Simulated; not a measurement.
## Random alloy of the zinc-blende GaP-InP line, x = 0.125 (64 atoms): from LDA to hybrid functionals

What does exact exchange change in random alloy of the zinc-blende GaP-InP line, x = 0.125 (64 atoms)?

Main program and level: unnamed code; Kohn-Sham DFT, PBE, PAW (set soft_2), plane waves.

## 1. Starting point

The cell holds 64 atoms: 28 Ga, 32 P and 4 In. Cell: a = 11.133 Å, b = 11.133 Å, c = 11.133 Å, α = 90.0°, β = 90.0°, γ = 90.0°. It derives from GaP (zinc-blende GaP-InP) and InP, repeated 2×2×2. Zinc-blende GaP-InP: 64 atoms, 4 of 32 Ga sites given to In at random, cell and internal coordinates interpolated linearly between the end members (Vegard's rule); not relaxed, displaced by a Gaussian of 0.02 Å. Lattice constants are starting values near those of PBE.

What the set-up can't give: The host structure and its lattice constant were typed by rule, without a check against the phase diagram. The Brillouin zone is sampled at Γ only, in a cell whose shortest periodic width is 11 Å.

## 2. Plane-wave single point

The first run fixes the reference, at a cutoff of 420 eV.

Input file input.yaml:

```yaml
crystal:
  lattice:
    - [11.1325, 0.0, 0.0]
    - [0.0, 11.1325, 0.0]
    - [0.0, 0.0, 11.1325]
  atoms:
    - { symbol: Ga, position: [0.00292, 0.9989, 0.99905] }
    - { symbol: P, position: [0.12307, 0.12655, 0.12087] }
    - { symbol: Ga, position: [0.00313, 0.24863, 0.25057] }
    - { symbol: P, position: [0.12455, 0.37763, 0.3713] }
    - { symbol: Ga, position: [0.24942, 0.99931, 0.25204] }
    - { symbol: P, position: [0.37302, 0.12469, 0.37342] }
    - { symbol: Ga, position: [0.25008, 0.25105, 0.99802] }
    - { symbol: P, position: [0.37706, 0.37662, 0.1259] }
    - { symbol: Ga, position: [0.00162, 0.99877, 0.49978] }
    - { symbol: P, position: [0.12332, 0.12452, 0.62595] }
    - { symbol: Ga, position: [0.99876, 0.24929, 0.74877] }
    - { symbol: P, position: [0.12348, 0.37379, 0.87498] }
    - { symbol: Ga, position: [0.24799, 0.00042, 0.75298] }
    - { symbol: P, position: [0.37633, 0.12466, 0.87341] }
    - { symbol: Ga, position: [0.24866, 0.25304, 0.50009] }
    - { symbol: P, position: [0.37386, 0.37534, 0.62877] }
    - { symbol: Ga, position: [0.00022, 0.50111, 0.00054] }
    - { symbol: P, position: [0.12437, 0.62295, 0.12437] }
    - { symbol: Ga, position: [0.99962, 0.75105, 0.25151] }
    - { symbol: P, position: [0.12667, 0.87551, 0.37659] }
    - { symbol: In, position: [0.24864, 0.50225, 0.25092] }
    - { symbol: P, position: [0.37446, 0.62588, 0.37486] }
    - { symbol: Ga, position: [0.25203, 0.75273, 0.00393] }
    - { symbol: P, position: [0.37249, 0.87241, 0.12409] }
    - { symbol: Ga, position: [0.00029, 0.50157, 0.50057] }
    - { symbol: P, position: [0.12137, 0.62445, 0.62649] }
    - { symbol: Ga, position: [0.00041, 0.75137, 0.7496] }
    - { symbol: P, position: [0.12464, 0.87534, 0.87574] }
    - { symbol: In, position: [0.25036, 0.50021, 0.7488] }
    - { symbol: P, position: [0.37568, 0.62522, 0.87703] }
    - { symbol: Ga, position: [0.25215, 0.75033, 0.49933] }
    - { symbol: P, position: [0.37385, 0.87576, 0.62514] }
    - { symbol: Ga, position: [0.49938, 8.0e-05, 0.99889] }
    - { symbol: P, position: [0.62625, 0.1242, 0.1272] }
    - { symbol: Ga, position: [0.50072, 0.25107, 0.24803] }
    - { symbol: P, position: [0.6253, 0.37633, 0.37329] }
    - { symbol: Ga, position: [0.74952, 6.0e-05, 0.24753] }
    - { symbol: P, position: [0.87557, 0.12652, 0.37346] }
    - { symbol: Ga, position: [0.75063, 0.24764, 0.99993] }
    - { symbol: P, position: [0.8721, 0.37701, 0.12573] }
    - { symbol: Ga, position: [0.49996, 0.99861, 0.50229] }
    - { symbol: P, position: [0.62853, 0.12166, 0.62722] }
    - { symbol: In, position: [0.50292, 0.25061, 0.74785] }
    - { symbol: P, position: [0.62655, 0.37467, 0.87392] }
    - { symbol: Ga, position: [0.74779, 0.00099, 0.75142] }
    - { symbol: P, position: [0.87388, 0.12594, 0.87294] }
    - { symbol: In, position: [0.75144, 0.25008, 0.49966] }
    - { symbol: P, position: [0.87482, 0.37656, 0.62635] }
    - { symbol: Ga, position: [0.50095, 0.50025, 0.00014] }
    - { symbol: P, position: [0.62611, 0.62542, 0.12623] }
    - { symbol: Ga, position: [0.49944, 0.74563, 0.25187] }
    - { symbol: P, position: [0.62893, 0.87579, 0.37482] }
    - { symbol: Ga, position: [0.74975, 0.49979, 0.25003] }
    - { symbol: P, position: [0.87298, 0.62407, 0.37321] }
    - { symbol: Ga, position: [0.75045, 0.74947, 0.00089] }
    - { symbol: P, position: [0.87469, 0.87677, 0.12538] }
    - { symbol: Ga, position: [0.50394, 0.49659, 0.49884] }
    - { symbol: P, position: [0.62662, 0.62954, 0.62455] }
    - { symbol: Ga, position: [0.50008, 0.74959, 0.75239] }
    - { symbol: P, position: [0.62448, 0.87622, 0.87443] }
    - { symbol: Ga, position: [0.74771, 0.50056, 0.7509] }
    - { symbol: P, position: [0.87732, 0.6248, 0.87389] }
    - { symbol: Ga, position: [0.75101, 0.75043, 0.5005] }
    - { symbol: P, position: [0.87487, 0.87708, 0.62566] }
kpoints:
  mp_grid: { grid: [1, 1, 1] }
hamiltonian:
  xc: pbe
scf:
  occupations: { method: fixed }
output:
  forces: true
  stress: true
  populations: true
  dos:
    method: { smearing: { sigma: 0.08 } }
    de: 0.1
    projected: { site_lists: { Ga: [Ga], In: [In], P: [P] } }
  eigenvalues: true
  write_density: true
  write_potential: true
  volumetric_format: npy
```

Command:

```sh
dft run input.yaml --threads 4 --pin off --max-ram 15872MiB --backend cpu --events-out ev --progress --plain --runs-dir out
```

Numbers of over 12 decimals in the logs are rounded to 6 here.

The log of the run:

```text
Engine: dft, x86_64-unknown-linux-gnu
Pseudopotentials: kind: paw
Pseudopotential: Ga, paw, valence charge 13, recommended cutoff 420 eV (normal), Ga.paw
Pseudopotential: P, paw, valence charge 5, recommended cutoff 420 eV (normal), P.paw
Pseudopotential: In, paw, valence charge 13, recommended cutoff 420 eV (normal), In.paw
Functional definition: PBE
  parameter kappa = 0.804
  parameter beta = 0.066725
  exchange = pbe_x(kappa = kappa, mu = beta*pi^2/3)
  correlation = pbe_c(beta = beta)
Crystal: 64 atoms, lattice volume = 1379.679 Å³
Basis set: ecut = 420 eV, 27081 PW (Γ), exchange–correlation on 150×150×150 points (8 copies of the dense FFT grid, shifted against one another)
Bands: 352, of which v1, the nominal top of the filled ones, is band 288 counted from 1 (287 counted from 0)
Symmetry: 1 space group operations
Space group: P1 (ITA 1), of the structure as read, at distance tolerance 1.1e-4 Å
k-points: 1
Non-local potential: Ga, projectors of the file, l = 0: 2, l = 1: 2, l = 2: 3, l = 3: 1
Non-local potential: P, projectors of the file, l = 0: 2, l = 1: 2, l = 2: 2
Non-local potential: In, projectors of the file, l = 0: 2, l = 1: 2, l = 2: 2, l = 3: 2
PAW form: soft (Blöchl's): semilocal exchange-correlation on the pseudo side does not see the compensation charge
PAW one-centre angular grid: Ga, 590 points (default); XC on 64 Gauss nodes
PAW one-centre angular grid: P, 110 points (default); XC on 64 Gauss nodes
PAW one-centre angular grid: In, 590 points (default); XC on 64 Gauss nodes
Initial density: superposition of atomic densities (neutral atoms: chi_scale 0, normalization atom), corrected by the library's trained network
Initial wavefunctions: pseudopotential atomic-orbital guess
Functional: x = pbe(κ = 0.804, μ = 0.219515), c = pbe(β = 0.066725)
SCF iter   1: F=—  HF=-152516.490751 eV  |F-HF|=—  |Δ(HF+E_count)|=         —  Δρ=1.59e-3  dr2=3.19e-2  ethr=1.77e-3  ⟨swp⟩=6.0  Hψ=1210  notcnv=0  defer=62
preconditioner: auto → Resta (q_TF=auto, 2.359 Å⁻¹)  ε∞=4.0  [insulator: Δε(μ)=1.284 eV  Ē_g=13.792 eV  n_scr=304 (ndim 8)  ℏωp=24.0 eV  f_vac=0.018  ε∞_Penn≈4.0]
SCF iter   2: F=—  HF=-152516.438365 eV  |F-HF|=—  |Δ(HF+E_count)|=   5.24e-2  Δρ=6.23e-4  dr2=6.06e-3  ethr=5.54e-6  ⟨swp⟩=3.0  Hψ=767  notcnv=0  defer=62
SCF iter   3: F=—  HF=-152516.439211 eV  |F-HF|=—  |Δ(HF+E_count)|=   8.46e-4  Δρ=3.72e-4  dr2=1.05e-3  ethr=1.05e-6  ⟨swp⟩=2.0  Hψ=583  notcnv=0  defer=62
SCF iter   4: F=—  HF=-152516.438500 eV  |F-HF|=—  |Δ(HF+E_count)|=   7.12e-4  Δρ=1.29e-4  dr2=1.77e-4  ethr=1.82e-7  ⟨swp⟩=2.0  Hψ=516  notcnv=0  defer=62
SCF iter   5: F=—  HF=-152516.438607 eV  |F-HF|=—  |Δ(HF+E_count)|=   1.07e-4  Δρ=3.72e-5  dr2=1.72e-5  ethr=3.07e-8  ⟨swp⟩=2.0  Hψ=581  notcnv=0  defer=62
SCF iter   6: F=—  HF=-152516.437809 eV  |F-HF|=—  |Δ(HF+E_count)|=   7.98e-4  Δρ=1.88e-5  dr2=3.04e-6  ethr=2.98e-9  ⟨swp⟩=2.0  Hψ=581  notcnv=0  defer=62
SCF iter   7: F=—  HF=-152516.437811 eV  |F-HF|=—  |Δ(HF+E_count)|=   1.91e-6  Δρ=4.10e-6  dr2=5.35e-7  ethr=5.28e-10  ⟨swp⟩=2.0  Hψ=581  notcnv=0  defer=62
SCF iter   8: F=—  HF=-152516.437811 eV  |F-HF|=—  |Δ(HF+E_count)|=   1.30e-7  Δρ=2.45e-6  dr2=5.51e-8  ethr=1.74e-11  ⟨swp⟩=29.0  Hψ=3941  notcnv=0
SCF iter   9: F=-152516.437811 eV  HF=-152516.437811 eV  |F-HF|=2.18e-9  |Δ(HF+E_count)|=   1.05e-8  Δρ=8.64e-7  dr2=9.52e-9  ethr=9.56e-12  ⟨swp⟩=8.0  Hψ=2155  notcnv=0
SCF 1 converged in 9 iterations: F = -152516.437811 eV  dr2 = 9.52e-9
  greatest PAW one-centre occupation: 0.994 electrons in one spin orbital (limit 2), on the Ga atom at site 56 (counted from 0), in its partial waves of l = 2
SCF converged after 9 iterations
Free energy (F): -152516.437811 eV
Harris-Foulkes:  -152516.437811 eV  (|F-HF|=2.18e-9)
Internal energy: -152516.437811 eV  (E = F + TS)
E sigma→0 (E₀):  -152516.437811 eV
Fermi energy:    6.749367 eV
--- Per-component energies (eV) ---
  E_band       = -2024.209070
  E_kinetic    = 6456.922584
  E_local      = -68035.278628  (includes V_loc(G=0)·N_el)
  E_nonlocal   = 14464.714249
  E_hartree    = 31032.926260
  E_xc         = -4751.971728
  E_vxc        = -3951.298538  (∫ρ·V_xc dr)
  E_paw        = -90559.491446  (= ΣΔE_a)
  E_vpaw       = -13025.106989  (= ΣTr[D̂ρ^β])
  E_aug_tail   = -0.003014  (compensation charges beyond the density's cutoff)
  E_ewald      = -41124.256089
  E_smearing   = -0.000000  (= −TS)
  E_closure    = 0.000000  (closes the sum)
  Σ components = -152516.437811   (vs F -152516.437811, Δ=0.00e0)
--- Forces (eV/Å), atoms counted from 1 ---
  atom   1  Ga    -0.48262841     0.17289284    -0.04064577
  atom   2  P      0.42292553    -0.16848813     0.39868727
  atom   3  Ga    -0.41309343     0.16553504    -0.25861915
  atom   4  P     -1.04492679    -1.23192751     1.54167291
  atom   5  Ga    -0.11546728     0.11228227    -0.44982656
  atom   6  P      0.30372664     0.19981758     0.27971956
  atom   7  Ga     0.14341783    -0.05721084     0.09677743
  atom   8  P      0.62236872    -0.93980895    -1.03094748
  atom   9  Ga    -0.24413386     0.18811439    -0.02673373
  atom  10  P      0.20192211     0.12426071    -0.11986629
  atom  11  Ga    -0.01385393     0.12059367     0.10629389
  atom  12  P     -0.77299332    -0.71605642     0.79219646
  atom  13  Ga     0.11977820     0.00462515    -0.21161321
  atom  14  P     -0.95401674    -0.72138732     0.98849483
[...]
atom  63  Ga     0.18450585     0.14646262    -0.10933981
  atom  64  P      0.01528982    -0.11763254     0.01208621
  max |Σ_I F_I| component: 2.62e-6 eV/Å
--- Stress (GPa, compression-positive) ---
        0.776486       0.015846      -0.053724
        0.015846       0.768347       0.115134
       -0.053724       0.115134       0.722159
  P = ⅓ Tr σ = 0.7557 GPa (7.557 kbar)
--- Band table (eV) ---
  k-point 0: bands = ["-7.9402", "-7.9374", "-7.9262", "-7.9170", [... 336 levels ...], "11.4332", "11.4392", "11.4584", "11.4826", "11.5020", "11.5646", "12.0935", "12.1135", "12.1150", "12.1498", "12.1566", "12.1751"]
--- Löwdin populations: 64 sites ---
  site symbol       q [e]
     0     Ga     12.9181
     1      P      5.0349
     2     Ga     12.9171
[...]
63      P      5.0381
  spilling = 0.002610 (of n_electrons = 576.000000)
```

Run time: 30 s. Hardware: 4 threads of Intel Xeon Platinum 8488C (Sapphire Rapids), shared host; peak memory 1.7 GiB; 97 s of CPU time.

In the SCF lines HF is the Harris–Foulkes energy and dr2 the Hartree energy of the density residual, in eV; the loop may stop once dr2 is under the threshold and the program's other checks hold. Hψ counts applications of the Hamiltonian.

The run gave:

| Quantity | Value |
| --- | --- |
| free energy | -152516.4378 eV |
| free energy per atom | -2383.0693 eV/atom |
| SCF cycles | 9 |
| pressure | 0.7557 GPa |
| r.m.s. force component | 0.5114 eV/Å |
| longest force | 2.577 eV/Å |
| Fermi energy | 6.749 eV |
| gap (highest filled to lowest empty level) | 1.272 eV |
| spilling of the projection | 0.00261 |

The r.m.s. force component of 0.51 eV/Å and the pressure of 0.76 GPa set the scale for the differences below.

## 3. Functional HSE06

HSE06 mixes in a quarter of exact exchange at short range, which counters self-interaction, at a higher cost.

This step: Kohn-Sham DFT, HSE06, PAW (set soft_2), plane waves.

Edit input.yaml of step 2 so:

```diff
@@ -10,3 +10,3 @@
 hamiltonian:
-  xc: pbe
+  xc: hse06
 scf:
@@ -22,4 +22 @@
   eigenvalues: true
-  write_density: true
-  write_potential: true
-  volumetric_format: npy
```

The log of the run:

```text
Warning: output.stress: scf.convergence.dr2_threshold = 1e-7 eV (the SCF's general default) is looser than the 1.6e-9 eV advised for a printed stress (1e-10 eV for each atom of the cell: 64, of which 16 are counted). What an SCF threshold leaves in a stress goes as its square root, and in the free energy as the threshold itself, and one threshold admits the most on a small cell: [...]
Warning: output.stress: scf.exx.energy_threshold = 1e-6 eV is looser than the 1.6e-7 eV advised for a stress under a hybrid functional (1e-8 eV for each atom of the cell: 64, of which 16 are counted). Every SCF of the exchange loop can meet its threshold on dr2 while the loop round them stops early: [...]
exact exchange: scf.exx.singularity resolves to wigner_seitz, which cuts the screened interaction at the faces of the exchange supercell's Wigner-Seitz cell, so that each pair interacts once, at the shortest of its separations (the periodic images that this leaves out come, [...]
[...]
davidson cushion auto → on  (no smearing: the cushion is to keep the highest requested band from converging to the state above it; pin scf.eigensolver.cushion to override)
Crystal: 64 atoms, lattice volume = 1379.679 Å³
Basis set: ecut = 420 eV, 27081 PW (Γ), exchange–correlation on 150×150×150 points (8 copies of the dense FFT grid, shifted against one another)
Bands: 352, of which v1, the nominal top of the filled ones, is band 288 counted from 1 (287 counted from 0)
Symmetry: 1 space group operations
[...]
k-points: 1
[...]
SCF iter   1: F=—  HF=-152516.353791 eV  |F-HF|=—  |Δ(HF+E_count)|=         —  Δρ=1.43e-3  dr2=1.81e-2  ethr=1.77e-3  ⟨swp⟩=12.0  Hψ=1676  notcnv=0
[...]
SCF iter   5: F=—  HF=-152516.401572 eV  |F-HF|=—  |Δ(HF+E_count)|=   2.02e-4  Δρ=6.89e-5  dr2=1.88e-4  ethr=3.16e-8  ⟨swp⟩=5.0  Hψ=1677  notcnv=0  defer=15
SCF iter   6: F=-152516.401560 eV  HF=-152516.401560 eV  |F-HF|=6.95e-7  |Δ(HF+E_count)|=   1.21e-5  Δρ=2.35e-5  dr2=9.82e-6  ethr=3.16e-8  ⟨swp⟩=4.0  Hψ=867  notcnv=0
SCF 1 stopped early in 6 iterations: F = -152516.401560 eV  dr2 = 9.82e-6
[...]
Exchange kernel: α = 0.2500, screened, ω = 0.2079 Å⁻¹, Wigner–Seitz truncation, v(0) = 952.8468 eV·Å³, q-mesh 1×1×1, nearest image of the exchange supercell L = 11.13 Å, pair-density grid 50×50×50, without the augmentation charges, whose exchange is taken in its separable form (sized by the pseudopotential files, 75×75×75 at the most)
Frozen-core exchange: fock
SCF iter   1: F=—  HF=-152564.479380 eV  |F-HF|=—  |Δ(HF+E_count)|=         —  Δρ=1.19e-2  dr2=7.94e-1  ethr=1.70e-8  ⟨swp⟩=13.0  Hψ=2969  notcnv=0
[...]
SCF iter   6: F=—  HF=-152564.315137 eV  |F-HF|=—  |Δ(HF+E_count)|=   5.55e-3  Δρ=2.47e-4  dr2=5.65e-4  ethr=1.70e-8  ⟨swp⟩=6.0  Hψ=1533  notcnv=0
SCF iter   7: F=-152564.314844 eV  HF=-152564.314910 eV  |F-HF|=6.61e-5  |Δ(HF+E_count)|=   2.26e-4  Δρ=3.06e-5  dr2=9.58e-5  ethr=1.70e-8  ⟨swp⟩=4.0  Hψ=1312  notcnv=0
SCF 2 stopped early in 7 iterations: F = -152564.314844 eV  dr2 = 9.58e-5
  Residual-converged pass: ⟨swp⟩=4.0  Hψ=950  notcnv=0  max |occ|·‖R‖ = 6.0e-6 eV (tolerance 6.7e-6 eV)  dr2=9.61e-5  dr2_onsite=9.27e-7  max |Δocc| = 0.0e0
[...]
hybrid outer 1: dexx = +2.718e-1 eV, tail = 7.81e-4 eV
[...]
Frozen-core exchange: fock
SCF iter   1: F=—  HF=-152564.308574 eV  |F-HF|=—  |Δ(HF+E_count)|=         —  Δρ=6.72e-5  dr2=1.55e-4  ethr=6.78e-7  ⟨swp⟩=4.0  Hψ=882  notcnv=0
[...]
SCF iter   6: F=—  HF=-152564.308572 eV  |F-HF|=—  |Δ(HF+E_count)|=   8.97e-7  Δρ=2.43e-6  dr2=1.89e-7  ethr=9.50e-12  ⟨swp⟩=7.0  Hψ=1418  notcnv=0  defer=6
SCF iter   7: F=-152564.308572 eV  HF=-152564.308572 eV  |F-HF|=4.13e-9  |Δ(HF+E_count)|=   4.94e-8  Δρ=3.44e-7  dr2=1.02e-8  ethr=9.50e-12  ⟨swp⟩=4.0  Hψ=1016  notcnv=0
SCF 3 converged in 7 iterations: F = -152564.308572 eV  dr2 = 1.02e-8
[...]
hybrid outer 2: dexx = +3.379e-5 eV, tail = 3.35e-7 eV, Δε = 2.93e-3 eV (about 6.64e-5 eV left of the loop's levels), ΔF = 1.02e-2 eV/Å (tail 1.06e-3)
[...]
Frozen-core exchange: fock
SCF iter   1: F=—  HF=-152564.308568 eV  |F-HF|=—  |Δ(HF+E_count)|=         —  Δρ=1.24e-6  dr2=2.24e-8  ethr=2.91e-10  ⟨swp⟩=9.0  Hψ=953  notcnv=0
[...]
SCF iter   2: F=-152564.308568 eV  HF=-152564.308568 eV  |F-HF|=3.61e-9  |Δ(HF+E_count)|=   3.32e-9  Δρ=3.10e-7  dr2=6.87e-9  ethr=2.94e-12  ⟨swp⟩=5.0  Hψ=1172  notcnv=0
SCF 4 converged in 2 iterations: F = -152564.308568 eV  dr2 = 6.87e-9
[...]
hybrid SCF converged: 3 outer / 16 inner (+6 warm-up), last move |dexx| = 1.19e-8 eV, tail = 1.45e-8 eV
Stability not checked: this state was not tested for a lower state beside it, because the functional holds exact exchange (a hybrid, or Hartree-Fock), whose exchange loop this test does not read (fock_operator; see scf.lower_state_search)
Free energy (F): -152564.308568 eV
Frozen-core exchange: fock
[...]
Internal energy: -152564.308568 eV  (E = F + TS)
E sigma→0 (E₀):  -152564.308568 eV
Fermi energy:    6.295331 eV
[...]
Σ components = -152564.308568   (vs F -152564.308568, Δ=0.00e0)
--- Forces (eV/Å), atoms counted from 1 ---
  atom   1  Ga    -0.50466158     0.18452707    -0.04288613
  atom   2  P      0.44612941    -0.17943677     0.42708039
  atom   3  Ga    -0.43791669     0.17783379    -0.27150620
  atom   4  P     -1.06205616    -1.26637881     1.59757574
[...]
atom  64  P      0.02377637    -0.13098501     0.00794321
  max |Σ_I F_I| component: 2.03e-5 eV/Å
--- Stress (GPa, compression-positive) ---
       -1.092601       0.014825      -0.051649
        0.014825      -1.100386       0.115235
       -0.051649       0.115235      -1.148231
  P = ⅓ Tr σ = -1.1137 GPa (-11.137 kbar)
--- Band table (eV) ---
[...]
--- Löwdin populations: 64 sites ---
  site symbol       q [e]
     0     Ga     12.8743
     1      P      5.0772
     2     Ga     12.8730
[...]
63      P      5.0803
  spilling = 0.002668 (of n_electrons = 576.000000)
```

It took 5.1 min on 4 threads; peak memory 3.9 GiB.

The program notes that the exchange threshold is loose for the stress and the SCF threshold is loose for the stress.

Forces differ from the reference by 16 meV/Å r.m.s., 3.2 % of their size; the pressure by -1.9 GPa and the gap by +0.93 eV. It took 5.1 min and 22 cycles; the reference's time can't be set against it, since the two runs asked for unlike analyses.

Read from the output:

* free energy: -152564.3086 eV
* free energy per atom: -2383.8173 eV/atom
* SCF cycles: 22
* pressure: -1.114 GPa
* r.m.s. force component: 0.5259 eV/Å
* longest force: 2.661 eV/Å
* Fermi energy: 6.295 eV
* gap (highest filled to lowest empty level): 2.2 eV
* spilling of the projection: 0.002668

Length of the force by element:

```tsv
element	coordination	atoms	mean length of the force (eV/Å)	spread	least	most
Ga	all	28	0.337	0.160	0.172	0.763
In	all	4	0.447	0.217	0.147	0.725
P	all	32	0.994	0.720	0.133	2.66
```

Löwdin charges by element (they lack the spilled electrons, 0.024 e an atom on average):

```tsv
element	coordination	atoms	mean charge (e)	spread	least	most
Ga	all	28	0.127	0.0038	0.119	0.137
In	all	4	0.349	0.0018	0.346	0.350
P	all	32	-0.106	0.0351	-0.194	-0.0695
```

Charge against the make-up of the first shell:

```tsv
Ga neighbours of P	atoms	mean charge (e)
2	2	-0.191
3	12	-0.135
4	18	-0.078
```

Density of states as counts of states in windows of 1 eV (from the Fermi level), total and the larger projections:

```tsv
from (eV)	to (eV)	total	P p	Ga p	Ga s	P s	Ga d	In d
-18	-17	265.8	0.7	0.2	0.0	0.8	263.9	0.1
-17	-16	36.5	0.2	0.1	0.0	0.4	14.3	21.4
-16	-15	17.7	0.1	0.0	0.0	0.0	0.0	17.6
-15	-14	0.0	0.0	0.0	0.0	0.0	0.0	0.0
-14	-13	2.0	0.0	0.0	0.8	1.1	0.0	0.0
-13	-12	12.0	0.5	2.4	2.5	5.6	0.1	0.1
-12	-11	32.0	1.1	6.6	4.9	16.9	0.4	0.3
-11	-10	18.0	0.0	4.8	0.0	11.9	0.3	0.2
-10	-8	0.0	0.0	0.0	0.0	0.0	0.0	0.0
-8	-7	8.0	3.8	0.4	3.5	0.1	0.0	0.0
-7	-6	18.0	8.3	1.1	7.2	0.2	0.0	0.0
-6	-5	24.0	10.8	2.4	6.5	2.8	0.1	0.0
-5	-4	0.9	0.4	0.0	0.2	0.2	0.0	0.0
-4	-3	59.1	34.6	15.2	3.6	2.4	0.2	0.1
-3	-2	12.0	8.0	3.5	0.0	0.0	0.0	0.0
-2	-1	63.9	47.0	14.3	0.0	0.0	0.3	0.1
-1	0	4.4	3.9	0.4	0.0	0.0	0.0	0.0
0	1	1.6	1.4	0.1	0.0	0.0	0.0	0.0
1	2	0.0	0.0	0.0	0.0	0.0	0.0	0.0
2	3	30.4	4.6	8.1	7.5	5.3	0.0	0.0
3	4	22.3	4.9	7.1	4.6	2.3	0.0	0.0
4	5	23.3	4.3	8.3	2.1	2.9	0.0	0.0
```

The curve was stored every 0.100 eV, coarse against its broadening of 0.08 eV, so these counts are rough.

With fixed occupations the program's Fermi level is the highest filled level; weight inside the gap is the broadening of levels at its edges.

The levels nearest the highest filled one (over half full), pooled over k-points and spins:

```tsv
level less the highest filled one (eV)	occupation
-1.13	2
-1.12	2
-1.11	2
-0.0407	2
-0.0391	2
0	2
2.20	0
2.22	0
2.29	0
2.30	0
2.31	0
2.35	0
```

(Continued in part 2 of 3.)

[Logs are printed without paths, hosts, clocks, repeated set-up lines and the standing remarks that a program may print on its own settings, such as how far it seeks lower states.]

[Hosts, paths, dates, database ids (printed as entryN), source tags and the programs' standing remarks are cut or masked in the printed files.]
